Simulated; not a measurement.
# Ta2O5 (98 atoms): melt and quench, part 4 of 4

What local order forms when Ta2O5 (98 atoms) is quenched by DFT dynamics?

Kohn-Sham DFT, r2SCAN, PAW (set soft_2), plane waves.

The cell: 70 O and 28 Ta. Sampling is at Γ alone, for a cell whose shortest periodic width is 11 Å. No spin–orbit coupling is included.

So far, density (g/cm³): step 5 (structure statistics late in the run) 7.49; step 8 (local order late in the run) 7.49; step 10 (distances and neighbours after relaxation) 7.54.

### 11. Single point of the relaxed cell

The electronic structure is read at the final geometry, in a run of its own.

input.yaml reads:

```yaml
crystal:
  lattice:
    - [11.03296, -0.02835, 0.16916]
    - [-0.02835, 11.02794, -0.36783]
    - [0.16916, -0.36783, 11.21977]
  atoms:
    - { symbol: O, position: [0.06772, 0.87609, 0.73914] }
    - { symbol: O, position: [0.54185, 0.95056, 0.29033] }
    - { symbol: O, position: [0.50139, 0.42474, 0.20645] }
    - { symbol: O, position: [0.46929, 0.99087, 0.51719] }
    [... 88 atom lines left out ...]
    - { symbol: Ta, position: [0.00287, 0.67664, 0.25798] }
    - { symbol: Ta, position: [0.76327, 0.53749, 0.38304] }
    - { symbol: Ta, position: [0.89031, 0.44898, 0.07025] }
    - { symbol: Ta, position: [0.1846, 0.31663, 0.96904] }
    - { symbol: Ta, position: [0.91197, 0.9161, 0.04974] }
    - { symbol: Ta, position: [0.42551, 0.85104, 0.88375] }
kpoints:
  mp_grid: { grid: [1, 1, 1] }
hamiltonian:
  xc: r2scan
scf:
  occupations: { method: fermi_dirac, width: 0.05 }
output:
  forces: true
  stress: true
  populations: true
  dos:
    method: { smearing: { sigma: 0.08 } }
    de: 0.1
    projected: { site_lists: { O: [O], Ta: [Ta] } }
  eigenvalues: true
  write_density: true
  write_potential: true
  volumetric_format: npy
  elf: true
```

On the command line:

```
> dft run input.yaml --threads 32 --pin off --max-ram 143360MiB --backend cuda --events-out ev --progress --plain --runs-dir out
```

Numbers of over 12 decimals in the logs are rounded to 6 here.

What it wrote:

```text
[...]
GPU FFT provider: cuFFT
GPU libraries: cuBLAS 13.8.1, cuFFT 12.4.0, cuSOLVER 12.3.2
[...]
Crystal: 98 atoms, lattice volume = 1363.305 Å³
Basis set: ecut = 500 eV, 34625 PW (Γ), exchange–correlation on 324×324×360 points (64 copies of the dense FFT grid, shifted against one another)
Bands: 490, of which v1, the nominal top of the filled ones, is band 392 counted from 1 (391 counted from 0)
Symmetry: 1 space group operations
[...]
k-points: 1
[...]
GPU buffer pool allocated for 590490 grid points (all kernels)
[...]
SCF iter   1: F=—  HF=-318349.410914 eV  |F-HF|=—  |Δ(HF+E_count)|=         —  Δρ=1.12e-2  dr2=1.89e0  dr2_τ=6.75e0  ethr=1.77e-3  ⟨swp⟩=6.0  Hψ=1718  notcnv=0  defer=33
[...]
SCF iter  11: F=-318350.654171 eV  HF=-318350.654171 eV  |F-HF|=7.61e-8  |Δ(HF+E_count)|=   1.45e-7  Δρ=1.44e-6  dr2=4.56e-8  dr2_τ=2.98e-9  ethr=1.28e-11  ⟨swp⟩=15.0  Hψ=3843  notcnv=0
SCF 1 converged in 11 iterations: F = -318350.654171 eV  dr2 = 4.56e-8
[...]
WARN: The input density's exchange-correlation potential varies sharply where the density is thin. Do not read a vacuum level from v_tot or v_xc, or from such a field of the output density. On a cell that repeats whose density bears no net charge and no dipole along the vacuum's axis use v_es (v_loc + v_h of the components); [...]
SCF converged after 11 iterations
Free energy (F): -318350.654171 eV
[...]
Internal energy: -318350.654171 eV  (E = F + TS)
E sigma→0 (E₀):  -318350.654171 eV
Fermi energy:    8.245942 eV
[...]
--- Forces (eV/Å), atoms counted from 1 ---
[... 98 lines of forces left out ...]
  max |Σ_I F_I| component: 6.42e-5 eV/Å
--- Stress (GPa, compression-positive) ---
        0.000178       0.005849      -0.005974
        0.005854       0.005835       0.004538
       -0.005973       0.004536       0.010827
  P = ⅓ Tr σ = 0.0056 GPa (0.056 kbar)
--- Band table (eV) ---
[... left out ...]
--- Löwdin populations: 98 sites ---
  site symbol       q [e]
[... 98 lines, one an atom, left out ...]
  spilling = 0.004925 (of n_electrons = 784.000000)
```

Run time: 3.2 s. Hardware: 1 × NVIDIA GB200 with 32 threads of Arm Neoverse V2, shared host; peak memory 2.6 GiB; 20 s of CPU time.

That memory is the host's; the program planned up to 5.2 GiB on the GPU.

The program notes that the exchange-correlation potential is rough where the density is thin.

The run gave:

| Quantity | Value |
| --- | --- |
| free energy | -318350.6542 eV |
| free energy per atom | -3248.4761 eV/atom |
| SCF cycles | 11 |
| pressure | 0.005613 GPa |
| r.m.s. force component | 0.00608 eV/Å |
| longest force | 0.02748 eV/Å |
| Fermi energy | 8.246 eV |
| gap (highest filled to lowest empty level) | 3.776 eV |
| spilling of the projection | 0.004925 |

Löwdin charges by element and coordination (they lack the spilled electrons, 0.039 e an atom on average):

| element | coordination | atoms | mean charge (e) | spread | least | most |
| --- | --- | --- | --- | --- | --- | --- |
| O | all | 70 | -0.681 | 0.0474 | -0.769 | -0.588 |
| O | 2 | 48 | -0.654 | 0.0287 | -0.724 | -0.588 |
| O | 3 | 22 | -0.739 | 0.0203 | -0.769 | -0.710 |
| Ta | all | 28 | 1.84 | 0.0266 | 1.78 | 1.88 |
| Ta | 5 | 10 | 1.84 | 0.0232 | 1.79 | 1.88 |
| Ta | 6 | 14 | 1.84 | 0.0295 | 1.78 | 1.88 |
| Ta | 7 | 4 | 1.85 | 0.0222 | 1.82 | 1.87 |

States in the cell by windows of 1 eV, zero at the Fermi level; some projections on atomic orbitals stand beside the total:

| from (eV) | to (eV) | total | O p | Ta d |
| --- | --- | --- | --- | --- |
| -10 | -8 | 0.0 | 0.0 | 0.0 |
| -8 | -7 | 36.8 | 25.1 | 9.4 |
| -7 | -6 | 73.6 | 51.0 | 19.2 |
| -6 | -5 | 68.1 | 50.8 | 14.3 |
| -5 | -4 | 71.2 | 58.1 | 10.2 |
| -4 | -3 | 86.7 | 76.8 | 7.2 |
| -3 | -2 | 79.2 | 74.4 | 3.0 |
| -2 | -1 | 4.4 | 4.2 | 0.2 |
| -1 | 1 | 0.0 | 0.0 | 0.0 |
| 1 | 2 | 5.2 | 0.6 | 4.4 |
| 2 | 3 | 46.9 | 6.7 | 37.6 |
| 3 | 4 | 56.1 | 11.5 | 39.6 |

The curve was stored every 0.100 eV, coarse against its broadening of 0.08 eV, so these counts are rough.

Between -26 and -10 eV lie 140 more states.

The stored curve holds about 560 of the 784 electrons; the rest, give or take the few that broadening carries across the Fermi level, lie in deeper levels below its range.

Not all projections were asked for or kept, so they needn't add up to the total.

The levels nearest the highest filled one (over half full), pooled over k-points and spins:

| level less the highest filled one (eV) | occupation |
| --- | --- |
| -0.244 | 2 |
| -0.240 | 2 |
| -0.205 | 2 |
| -0.190 | 2 |
| -0.019 | 2 |
| 0 | 2 |
| 3.78 | 0 |
| 3.83 | 0 |
| 3.86 | 0 |
| 3.92 | 0 |
| 3.96 | 0 |
| 3.98 | 0 |

Mean Löwdin charges: O -0.68, Ta +1.84 e (they miss 0.49 % of the electrons, so they add up to more than the cell's charge). The largest share in the top eV of filled states is O p (95 % of the projected weight), and in the lowest eV of empty states Ta d (83 % of the projected weight).

The surroundings of Ta96, which has 7 bonded neighbours where the commonest count for Ta is 6, nearest first, numbered as they follow in the input and with coordinates relative to it.

| atom | x | y | z | distance (Å) | bonds | Löwdin charge (e) |
| --- | --- | --- | --- | --- | --- | --- |
| Ta96 | 0.00 | 0.00 | 0.00 | 0.00 | 7 | 1.87 |
| O22 | 0.84 | 0.45 | 1.67 | 1.93 | 2 | -0.64 |
| O50 | -1.87 | 0.56 | 0.11 | 1.96 | 2 | -0.62 |
| O40 | -0.40 | 0.16 | -1.96 | 2.01 | 2 | -0.63 |
| O23 | 0.33 | 1.98 | -0.28 | 2.03 | 2 | -0.59 |
| O64 | 0.58 | -1.90 | -0.57 | 2.06 | 3 | -0.76 |
| O21 | -0.85 | -1.30 | 1.46 | 2.13 | 2 | -0.59 |
| O70 | 2.08 | 0.02 | -0.71 | 2.20 | 2 | -0.63 |

The column of bonds counts only the pairs O-Ta within 2.76 Å; other neighbours, such as metal atoms beside each other in a compound, aren't counted, and periodic images can show an atom twice.

### 12. Functional HSE06 (420 eV)

HSE06 mixes in a quarter of exact exchange at short range, which counters self-interaction, at a higher cost. Besides, the cutoff goes from 500 to 420 eV.

This step: Kohn-Sham DFT, HSE06, PAW (set soft_2), plane waves.

input.yaml, the sections that differ from step 11:

```yaml
hamiltonian:
  xc: hse06
output:
  forces: true
  stress: true
  populations: true
  dos:
    method: { smearing: { sigma: 0.1 } }
    de: 0.1
    projected: { site_lists: { O: [O], Ta: [Ta] } }
  eigenvalues: true
# crystal, kpoints, scf: as in step 11
```

What it wrote:

```text
[...]
Warning: output.stress: scf.exx.energy_threshold = 1e-6 eV is looser than the 1.6e-7 eV advised for a stress under a hybrid functional (1e-8 eV for each atom of the cell: 98, of which 16 are counted). Every SCF of the exchange loop can meet its threshold on dr2 while the loop round them stops early: [...]
exact exchange: scf.exx.singularity resolves to wigner_seitz, which cuts the screened interaction at the faces of the exchange supercell's Wigner-Seitz cell, so that each pair interacts once, at the shortest of its separations (the periodic images that this leaves out come, [...]
[...]
Crystal: 98 atoms, lattice volume = 1363.305 Å³
Basis set: ecut = 420 eV, 26675 PW (Γ), exchange–correlation on 150×150×160 points (8 copies of the dense FFT grid, shifted against one another)
Bands: 490, of which v1, the nominal top of the filled ones, is band 392 counted from 1 (391 counted from 0)
Symmetry: 1 space group operations
[...]
k-points: 1
[...]
SCF iter   1: F=—  HF=-317918.425342 eV  |F-HF|=—  |Δ(HF+E_count)|=         —  Δρ=6.54e-3  dr2=5.74e-1  ethr=1.77e-3  ⟨swp⟩=6.0  Hψ=2127  notcnv=0
[...]
SCF iter   2: F=—  HF=-317918.439905 eV  |F-HF|=—  |Δ(HF+E_count)|=   1.46e-2  Δρ=6.06e-3  dr2=5.48e-1  ethr=7.32e-5  ⟨swp⟩=7.0  Hψ=1646  notcnv=0  defer=7
[...]
SCF iter   5: F=-317918.339556 eV  HF=-317918.339348 eV  |F-HF|=2.07e-4  |Δ(HF+E_count)|=   1.90e-3  Δρ=3.23e-4  dr2=6.88e-4  ethr=2.66e-6  ⟨swp⟩=5.0  Hψ=974  notcnv=0  defer=3
SCF 1 stopped early in 5 iterations: F = -317918.339556 eV  dr2 = 6.88e-4
[...]
Exchange kernel: α = 0.2500, screened, ω = 0.2079 Å⁻¹, Wigner–Seitz truncation, v(0) = 951.4992 eV·Å³, q-mesh 1×1×1, nearest image of the exchange supercell L = 11.03 Å, pair-density grid 54×54×54, without the augmentation charges, whose exchange is taken in its separable form (sized by the pseudopotential files, [...]
Frozen-core exchange: fock
SCF iter   1: F=—  HF=-317921.608929 eV  |F-HF|=—  |Δ(HF+E_count)|=         —  Δρ=1.36e-2  dr2=4.16e0  ethr=8.77e-7  ⟨swp⟩=8.0  Hψ=2561  notcnv=0
[...]
SCF iter   2: F=—  HF=-317920.740572 eV  |F-HF|=—  |Δ(HF+E_count)|=   8.68e-1  Δρ=1.22e-2  dr2=1.88e0  ethr=8.77e-7  ⟨swp⟩=6.0  Hψ=2353  notcnv=0
[...]
SCF iter   8: F=-317920.703342 eV  HF=-317920.703351 eV  |F-HF|=8.46e-6  |Δ(HF+E_count)|=   4.39e-5  Δρ=3.88e-5  dr2=8.23e-5  ethr=3.83e-8  ⟨swp⟩=3.0  Hψ=1219  notcnv=0
SCF 2 stopped early in 8 iterations: F = -317920.703342 eV  dr2 = 8.23e-5
  Residual-converged pass: ⟨swp⟩=4.0  Hψ=1500  notcnv=0  max |occ|·‖R‖ = 5.8e-6 eV (tolerance 6.7e-6 eV)  dr2=8.25e-5  dr2_onsite=9.67e-7  max |Δocc| = 0.0e0
[...]
hybrid outer 1: dexx = +4.159e-1 eV, tail = 4.42e-4 eV
[...]
Frozen-core exchange: fock
SCF iter   1: F=—  HF=-317920.699040 eV  |F-HF|=—  |Δ(HF+E_count)|=         —  Δρ=1.19e-4  dr2=2.56e-4  ethr=2.82e-7  ⟨swp⟩=11.0  Hψ=1390  notcnv=0
[...]
SCF iter   7: F=-317920.698993 eV  HF=-317920.698993 eV  |F-HF|=5.65e-9  |Δ(HF+E_count)|=   3.32e-8  Δρ=6.38e-7  dr2=6.66e-9  ethr=1.84e-11  ⟨swp⟩=3.0  Hψ=922  notcnv=0
SCF 3 converged in 7 iterations: F = -317920.698993 eV  dr2 = 6.66e-9
[...]
hybrid outer 2: dexx = +9.363e-6 eV, tail = 6.03e-8 eV, Δε = 5.87e-3 eV (about 7.73e-5 eV left of the loop's levels), ΔF = 2.81e-2 eV/Å (tail 1.58e-3)
[...]
Frozen-core exchange: fock
SCF iter   1: F=—  HF=-317920.698993 eV  |F-HF|=—  |Δ(HF+E_count)|=         —  Δρ=1.27e-6  dr2=9.38e-9  ethr=3.85e-11  ⟨swp⟩=20.0  Hψ=1534  notcnv=3
[...]
SCF iter   2: F=-317920.698993 eV  HF=-317920.698993 eV  |F-HF|=6.98e-10  |Δ(HF+E_count)|=   2.68e-9  Δρ=3.50e-7  dr2=1.09e-9  ethr=1.28e-11 (applied; sched 1.18e-12)  ⟨swp⟩=2.0  Hψ=882  notcnv=0
SCF 4 converged in 2 iterations: F = -317920.698993 eV  dr2 = 1.09e-9
[...]
hybrid SCF converged: 3 outer / 17 inner (+5 warm-up), last move |dexx| = 1.61e-9 eV, tail = 2.30e-9 eV
Stability not checked: this state was not tested for a lower state beside it, because the functional holds exact exchange (a hybrid, or Hartree-Fock), whose exchange loop this test does not read (fock_operator; see scf.lower_state_search)
Free energy (F): -317920.698993 eV
Frozen-core exchange: fock
[...]
Internal energy: -317920.698993 eV  (E = F + TS)
E sigma→0 (E₀):  -317920.698993 eV
Fermi energy:    8.107913 eV
[...]
Σ components = -317920.698993   (vs F -317920.698993, Δ=5.82e-11)
--- Forces (eV/Å), atoms counted from 1 ---
[... 98 lines of forces left out ...]
  max |Σ_I F_I| component: 6.55e-5 eV/Å
--- Stress (GPa, compression-positive) ---
       -1.043473      -0.032345      -0.064075
       -0.032345      -1.103857       0.056376
       -0.064075       0.056376      -0.897219
  P = ⅓ Tr σ = -1.0148 GPa (-10.148 kbar)
--- Band table (eV) ---
[... left out ...]
--- Löwdin populations: 98 sites ---
  site symbol       q [e]
[... 98 lines, one an atom, left out ...]
  spilling = 0.005258 (of n_electrons = 784.000000)
```

Wall time 14 s (1 × NVIDIA GB200 with 32 threads); peak memory 5.6 GiB.

That memory is the host's.

The program notes that the exchange threshold is loose for the stress.

Geometry and reference: those of the single point of the relaxed cell.

Forces differ from those of the single point of the relaxed cell by 92 meV/Å r.m.s.; the pressure by -1.0 GPa and the gap by +1.1 eV.

The run gave:

| Item | Value |
| --- | --- |
| free energy | -317920.6990 eV |
| free energy per atom | -3244.0888 eV/atom |
| SCF cycles | 22 |
| pressure | -1.015 GPa |
| r.m.s. force component | 0.09329 eV/Å |
| longest force | 0.3089 eV/Å |
| Fermi energy | 8.108 eV |
| gap (highest filled to lowest empty level) | 4.839 eV |
| spilling of the projection | 0.005258 |

Length of the force by element and coordination:

| element | coordination | atoms | mean length of the force (eV/Å) | spread | least | most |
| --- | --- | --- | --- | --- | --- | --- |
| O | all | 70 | 0.144 | 0.0686 | 0.0239 | 0.301 |
| O | 2 | 48 | 0.168 | 0.0652 | 0.0596 | 0.301 |
| O | 3 | 22 | 0.0924 | 0.0426 | 0.0239 | 0.158 |
| Ta | all | 28 | 0.154 | 0.0626 | 0.0389 | 0.309 |
| Ta | 5 | 10 | 0.172 | 0.0576 | 0.107 | 0.256 |
| Ta | 6 | 14 | 0.148 | 0.0669 | 0.0389 | 0.309 |
| Ta | 7 | 4 | 0.132 | 0.045 | 0.0988 | 0.210 |

Löwdin charges by element and coordination (they lack the spilled electrons, 0.042 e an atom on average):

| element | coordination | atoms | mean charge (e) | spread | least | most |
| --- | --- | --- | --- | --- | --- | --- |
| O | all | 70 | -0.706 | 0.0468 | -0.793 | -0.611 |
| O | 2 | 48 | -0.68 | 0.0291 | -0.750 | -0.611 |
| O | 3 | 22 | -0.763 | 0.0208 | -0.793 | -0.733 |
| Ta | all | 28 | 1.91 | 0.0277 | 1.85 | 1.96 |
| Ta | 5 | 10 | 1.91 | 0.0242 | 1.86 | 1.95 |
| Ta | 6 | 14 | 1.91 | 0.0307 | 1.85 | 1.96 |
| Ta | 7 | 4 | 1.92 | 0.0235 | 1.88 | 1.94 |

Density of states as counts of states in windows of 1 eV (from the Fermi level), total and some projections:

| from (eV) | to (eV) | total | O p | Ta d |
| --- | --- | --- | --- | --- |
| -14 | -9 | 0.0 | 0.0 | 0.0 |
| -9 | -8 | 27.1 | 18.7 | 6.6 |
| -8 | -7 | 68.2 | 47.2 | 17.7 |
| -7 | -6 | 66.9 | 49.3 | 14.5 |
| -6 | -5 | 63.3 | 50.8 | 9.7 |
| -5 | -4 | 75.2 | 65.1 | 7.5 |
| -4 | -3 | 88.2 | 81.7 | 4.2 |
| -3 | -2 | 31.0 | 29.5 | 0.9 |
| -2 | 2 | 0.0 | 0.0 | 0.0 |
| 2 | 3 | 25.2 | 2.8 | 21.1 |
| 3 | 4 | 46.8 | 7.3 | 36.1 |
| 4 | 5 | 58.4 | 12.0 | 39.4 |

Between -26 and -14 eV lie 140 more states.

The stored curve holds about 560 of the 784 electrons; the rest, give or take the few that broadening carries across the Fermi level, lie in deeper levels below its range.

Not all projections were asked for or kept, so they needn't add up to the total.

The levels nearest the highest filled one (over half full), pooled over k-points and spins:

| level less the highest filled one (eV) | occupation |
| --- | --- |
| -0.250 | 2 |
| -0.237 | 2 |
| -0.214 | 2 |
| -0.192 | 2 |
| -0.0614 | 2 |
| 0 | 2 |
| 4.84 | 0 |
| 4.89 | 0 |
| 4.93 | 0 |
| 4.99 | 0 |
| 5.02 | 0 |
| 5.05 | 0 |

### 13. Results

| Property | Result |
| --- | --- |
| mean temperature, second half (liquid at 2550 K) | 2628 K |
| temperature swing, second half (liquid at 2550 K) | 191.7 K |
| mean pressure, second half (liquid at 2550 K) | 4.103 GPa |
| slope of the conserved energy against time, by least squares (liquid at 2550 K) | -1.762 meV/atom/ps |
| mean temperature, second half (held at 300 K) | 305.9 K |
| temperature swing, second half (held at 300 K) | 24.28 K |
| slope of the conserved energy against time, by least squares (held at 300 K) | -0.0458 meV/atom/ps |
| energy change in the relaxation (cell and atoms relaxed) | -51.53 meV/atom |
| r.m.s. displacement (cell and atoms relaxed) | 0.412 Å |
| largest displacement (cell and atoms relaxed) | 1.005 Å |
| free energy per atom | -3248.4761 eV/atom |
| density | 7.535 g/cm³ |
| pressure | 0.005613 GPa |
| r.m.s. force component | 0.00608 eV/Å |
| gap (highest filled to lowest empty level) | 3.776 eV |
| wall time of the 8 DFT runs | 29 min |

In words: Melting at 3400 K: by the end of the lags followed (0.28 ps), the least mobile element has a mean square displacement of 0.98 Å², too little over such short lags to show that the memory of the start is lost. Melting at 3400 K: the mean temperature of 4008 K lies well off the 3400 K of the input, so the thermostat hasn't yet brought the run to equilibrium. Liquid at 2550 K: by the end of the lags followed (0.26 ps), the least mobile element has a mean square displacement of 0.66 Å², too little over such short lags to show that the memory of the start is lost. Liquid at 2550 K: the potential energy still drifts by -50 meV/atom between the last two quarters, so the cell isn't at equilibrium and its averages are those of a relaxing fluid. Liquid at 2550 K: by these cutoffs 67 % of O atoms have 2 and 61 % of Ta atoms have 6 bonded neighbours. Quench from 2550 to 300 K: the potential energy falls by 317 meV/atom from the first block (2376 K) to the last (552 K); harmonic vibrations alone would give 236 meV/atom, and the rest comes from structural change and anharmonicity.

Held at 300 K: with the cutoffs above, 67 % of O atoms have 2 and 61 % of Ta atoms have 6 bonded neighbours. Cell and atoms relaxed: the relaxation changed the energy by -51.5 meV/atom, and atoms moved by 0.41 Å r.m.s., 1.0 Å at most. Cell and atoms relaxed: counting bonds as in the table, 69 % of O atoms have 2 and 50 % of Ta atoms have 6 bonded neighbours. The highest filled and lowest empty levels differ by 3.78 eV (at Γ alone); a semilocal functional tends to put such gaps too low. In a disordered cell it changes from sample to sample, and tail or defect levels can set it. HSE06 at the same geometry puts the gap at 4.84 eV, a change of +1.06 eV.

Caveats: The cell was cooled in DFT dynamics at 1339 K/ps, far faster than any laboratory quench, so it likely holds more defects and strain than a real glass. At the set density the liquid holds a mean pressure of 4.1 GPa, so this isn't the functional's own density for the liquid at that temperature.

Against the measurements quoted at the start:

| quantity | measured | this cell | difference | method of the measurement |
| --- | --- | --- | --- | --- |
| nearest O–O distance, glass | 2.7 Å | 2.77 Å | +2.6 % | synchrotron X-ray PDF |
| number of O about Ta, glass | 6.5 | 5.79 | -11.0 % | electron diffraction PDF + RMC refinement |

The cell differs from the measured distances by up to 2.6 % and neighbour counts by up to 11.0 %. Distances of this cell are positions of the first main peak of g(r), or bond means where the peak is narrow; means over all bonds within a cutoff lie farther out for broad shells. The structures come from short DFT dynamics in a small cell, at a density set beforehand until any relaxation of the cell. Our coordination numbers hang on a cutoff, and experiments count neighbours in their own ways.

[Logs are printed without paths, hosts, clocks, repeated set-up lines and the standing remarks that a program may print on its own settings, such as how far it seeks lower states.]

[Hosts, paths, dates, database ids (printed as entryN), source tags and the programs' standing remarks are cut or masked in the printed files.]
